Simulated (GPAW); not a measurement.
## Magnetic state of zigzag Fe chain, bond 2.458 A from several starts

Does zigzag Fe chain, bond 2.458 A prefer parallel or opposed moments, or none?

Method: PBE; plane waves with GPAW's PAW setups, scalar-relativistic, in GPAW 26.7.0.

Most raw output is cut from this account.

## 1. Starting point

The cell holds 2 atoms: 2 Fe. Cell: a = 12.000 Å, b = 12.000 Å, c = 2.950 Å, α = 90.0°, β = 90.0°, γ = 90.0°. model lattice. Vacuum lies along a and b. The structure's axis is c.

## 2. Order 1, typed as ferro ++

The parallel start comes first: it fits the smallest cell, keeps the most symmetry and shows whether parallel moments form.

Contents of order1.py:

```python
import json
import numpy as np
from ase import Atoms
from ase.parallel import paropen, parprint
from gpaw import GPAW

atoms = Atoms(['Fe', 'Fe'],
    cell=[[12.0, 0.0, 0.0],
         [0.0, 12.0, 0.0],
         [0.0, 0.0, 2.9496]],
    scaled_positions=[[0.41806667, 0.5, 0.0],
         [0.58193333, 0.5, 0.5]],
    pbc=True,
    magmoms=[2.8, 2.8])
atoms.calc = GPAW(mode={'name': 'pw', 'ecut': 550},
    xc='PBE',
    kpts={'size': (1, 1, 10), 'gamma': True},
    occupations={'name': 'fermi-dirac', 'width': 0.05},
    convergence={'density': 1e-05, 'energy': 1e-05},
    maxiter=200,
    txt='order1.txt')
e = atoms.get_potential_energy(force_consistent=True)
res = {'free_energy': e, 'energy_sigma0': atoms.get_potential_energy(), 'fermi_energy': atoms.calc.get_fermi_level()}
res['moments'] = atoms.get_magnetic_moments().tolist()
res['total'] = atoms.get_magnetic_moment()
parprint('site moments (muB):', np.round(res['moments'], 3))
parprint(f"total moment: {res['total']:.3f} muB")
parprint(f'free energy: {e:.6f} eV')
atoms.calc.write('order1.gpw')
with paropen('results.json', 'w') as f:
    json.dump(res, f)
```

Launch:

```
> OMP_NUM_THREADS=1 python3 order1.py > order1.log
```

Wall time 95 s (1 MPI rank of AMD EPYC 7R43, shared host); peak memory 0.38 GiB.

Numbers from this step:

| Item | Value |
| --- | --- |
| magnetization | 6.800 μB |
| final state | ferromagnetic |
| largest moment | 3.055 μB |

After 29 cycles the largest moment stands at 3.05 μB.

## 3. Order 2, typed as antiferro +-

Reversing part of the moments tests the sign of the couplings between them.

order2.py is the script of step 2 with these lines changed:

```diff
@@ -13,3 +13,3 @@
     pbc=True,
-    magmoms=[2.8, 2.8])
+    magmoms=[2.8, -2.8])
 atoms.calc = GPAW(mode={'name': 'pw', 'ecut': 550},
@@ -20,3 +20,3 @@
     maxiter=200,
-    txt='order1.txt')
+    txt='order2.txt')
 e = atoms.get_potential_energy(force_consistent=True)
@@ -28,3 +28,3 @@
 parprint(f'free energy: {e:.6f} eV')
-atoms.calc.write('order1.gpw')
+atoms.calc.write('order2.gpw')
 with paropen('results.json', 'w') as f:
```

Launch:

```
> OMP_NUM_THREADS=1 python3 order2.py > order2.log
```

Run time: 47 s. Hardware: 1 MPI rank; peak memory 0.37 GiB.

This step gave:

```yaml
magnetization: 0 μB
final_state: antiferromagnetic
largest_moment: 2.917 μB
```

It lies 476 meV a seeded atom over the first start, and its largest moment is 2.92 μB against 3.05 μB.

## 4. Order 3, typed as antiferro q=(0,0,1/2) +-+-

The cell is doubled to 4 atoms to hold this order. Its mesh is chosen so that both cells sample the same points.

Contents of order3.py:

```python
import json
import numpy as np
from ase import Atoms
from ase.parallel import paropen, parprint
from gpaw import GPAW

atoms = Atoms(['Fe', 'Fe', 'Fe', 'Fe'],
    cell=[[12.0, 0.0, 0.0],
         [0.0, 12.0, 0.0],
         [0.0, 0.0, 5.8992]],
    scaled_positions=[[0.41806667, 0.5, 0.0],
         [0.41806667, 0.5, 0.5],
         [0.58193333, 0.5, 0.25],
         [0.58193333, 0.5, 0.75]],
    pbc=True,
    magmoms=[2.8, -2.8, 2.8, -2.8])
atoms.calc = GPAW(mode={'name': 'pw', 'ecut': 550},
    xc='PBE',
    kpts={'size': (1, 1, 5), 'gamma': True},
    occupations={'name': 'fermi-dirac', 'width': 0.05},
    convergence={'density': 1e-05, 'energy': 1e-05},
    maxiter=200,
    txt='order3.txt')
e = atoms.get_potential_energy(force_consistent=True)
res = {'free_energy': e, 'energy_sigma0': atoms.get_potential_energy(), 'fermi_energy': atoms.calc.get_fermi_level()}
res['moments'] = atoms.get_magnetic_moments().tolist()
res['total'] = atoms.get_magnetic_moment()
parprint('site moments (muB):', np.round(res['moments'], 3))
parprint(f"total moment: {res['total']:.3f} muB")
parprint(f'free energy: {e:.6f} eV')
atoms.calc.write('order3.gpw')
with paropen('results.json', 'w') as f:
    json.dump(res, f)
```

Launch:

```
> OMP_NUM_THREADS=1 python3 order3.py > order3.log
```

The job ended after 2.4 min (1 MPI rank; peak memory 0.65 GiB).

Spin moment in the augmentation sphere by atom:

```tsv
atom	spin moment in the augmentation sphere (μB)
Fe1	2.97
Fe2	-2.97
Fe3	2.97
Fe4	-2.97
```

Read from the output:

```
magnetization : 0 μB
final state   : antiferromagnetic
```

It lies 295 meV a seeded atom over the first start, and its largest moment is 2.97 μB against 3.05 μB.

## 5. Start 4: no spin polarisation

A run without seeds gives the energy of the state without moments.

Contents of nospin.py:

```python
import json
import numpy as np
from ase import Atoms
from ase.parallel import paropen, parprint
from gpaw import GPAW

atoms = Atoms(['Fe', 'Fe'],
    cell=[[12.0, 0.0, 0.0],
         [0.0, 12.0, 0.0],
         [0.0, 0.0, 2.9496]],
    scaled_positions=[[0.41806667, 0.5, 0.0],
         [0.58193333, 0.5, 0.5]],
    pbc=True)
atoms.calc = GPAW(mode={'name': 'pw', 'ecut': 550},
    xc='PBE',
    kpts={'size': (1, 1, 10), 'gamma': True},
    occupations={'name': 'fermi-dirac', 'width': 0.05},
    convergence={'density': 1e-05, 'energy': 1e-05},
    maxiter=200,
    txt='nospin.txt')
e = atoms.get_potential_energy(force_consistent=True)
res = {'free_energy': e, 'energy_sigma0': atoms.get_potential_energy(), 'fermi_energy': atoms.calc.get_fermi_level()}
parprint(f'free energy: {e:.6f} eV')
atoms.calc.write('nospin.gpw')
with paropen('results.json', 'w') as f:
    json.dump(res, f)
```

Launch:

```
> OMP_NUM_THREADS=1 python3 nospin.py > nospin.log
```

It took 26 s on 1 MPI rank; peak memory 0.28 GiB.

Numbers from this step:

```yaml
final_state: non-magnetic (no spin polarisation)
```

It lies 1571 meV a seeded atom over the first start.

## 6. Another try

An input with a fault is tried, to see how the program answers.

Contents of run.py:

```python
import json
import numpy as np
from ase import Atoms
from ase.parallel import paropen, parprint
from gpaw import GPAW

atoms = Atoms(['Fe', 'Fe'],
    cell=[[12.0, 0.0, 0.0],
         [0.0, 12.0, 0.0],
         [0.0, 0.0, 2.9496]],
    scaled_positions=[[0.41806667, 0.5, 0.0],
         [0.58193333, 0.5, 0.5]],
    pbc=True,
    magmoms=[2.8, 2.8])
atoms.set_cell(atoms.cell * 0.75, scale_atoms=True)
atoms.calc = GPAW(mode={'name': 'pw', 'ecut': 550},
    xc='PBE',
    kpts={'size': (1, 1, 10), 'gamma': True},
    occupations={'name': 'fermi-dirac', 'width': 0.05},
    convergence={'density': 1e-05, 'energy': 1e-05},
    maxiter=100,
    txt='run.txt')
e = atoms.get_potential_energy(force_consistent=True)
res = {'free_energy': e, 'energy_sigma0': atoms.get_potential_energy(), 'fermi_energy': atoms.calc.get_fermi_level()}
res['moments'] = atoms.get_magnetic_moments().tolist()
res['total'] = atoms.get_magnetic_moment()
parprint('site moments (muB):', np.round(res['moments'], 3))
parprint(f"total moment: {res['total']:.3f} muB")
parprint(f'free energy: {e:.6f} eV')
atoms.calc.write('run.gpw')
with paropen('results.json', 'w') as f:
    json.dump(res, f)
```

Launch:

```
> OMP_NUM_THREADS=1 python3 run.py > run.log
```

Run time: 22 s. Hardware: 1 MPI rank; peak memory 0.22 GiB.

The run converged, but its input is faulty, so its numbers are not to be trusted.

The fault in the input: a cell far too small.

The largest moment is 2.13 μB against 3.05 μB in the first run, and the free energy lies +2.05 eV from it.

The atoms are pressed together until their spheres overlap.

## 7. Energies of the orders

These are free energies at a smearing of 0.05 eV, so its entropy term is in the differences. They are divided by the number of seeded atoms, so that cells of unlike size compare. Wavevectors q in the names are fractions of the reciprocal vectors of the first run's cell.

Orders:

```tsv
start	final state	typed order kept	energy over the lowest (meV a seeded atom)	largest site moment (μB)	net moment (μB a primitive cell)	mesh matched	CPU time (s)
ferro ++	ferromagnetic	yes	0	3.055	6.8	yes	94.43
antiferro +-	antiferromagnetic	yes	475.8	2.917	0	yes	46.95
antiferro q=(0,0,1/2) +-+-	antiferromagnetic	yes	294.6	2.969	0	yes	141.7
no spin polarisation	non-magnetic	-	1571	0	0	yes	25.46
```

## 8. What came out

| Quantity | Value |
| --- | --- |
| lowest state found | ferromagnetic (typed ferro ++) |
| largest site moment | 3.05 μB |
| next state | antiferromagnetic, 295 meV a seeded atom higher |
| energy gained by spin polarisation | 1571 meV a seeded atom |

**Reading.** The lowest state found is ferromagnetic, reached from the start ferro ++, with moments up to 3.05 μB. The next state costs 295 meV a seeded atom. Only 4 starts are shown; other collinear patterns, canted and longer-period orders are not.

[Logs and program files are shortened in this print: banners, set-up blocks, solver, clock and traceback lines can be left out without a mark of their own.]

[Logs are printed without paths, hosts, clocks, repeated set-up lines and the standing remarks that a program may print on its own settings, such as how far it seeks lower states.]

[Hosts, paths, dates, database ids (printed as entryN), source tags and the programs' standing remarks are cut or masked in the printed files.]

[Where a cell is said to come from a database of computed structures, the database is the Materials Project.]
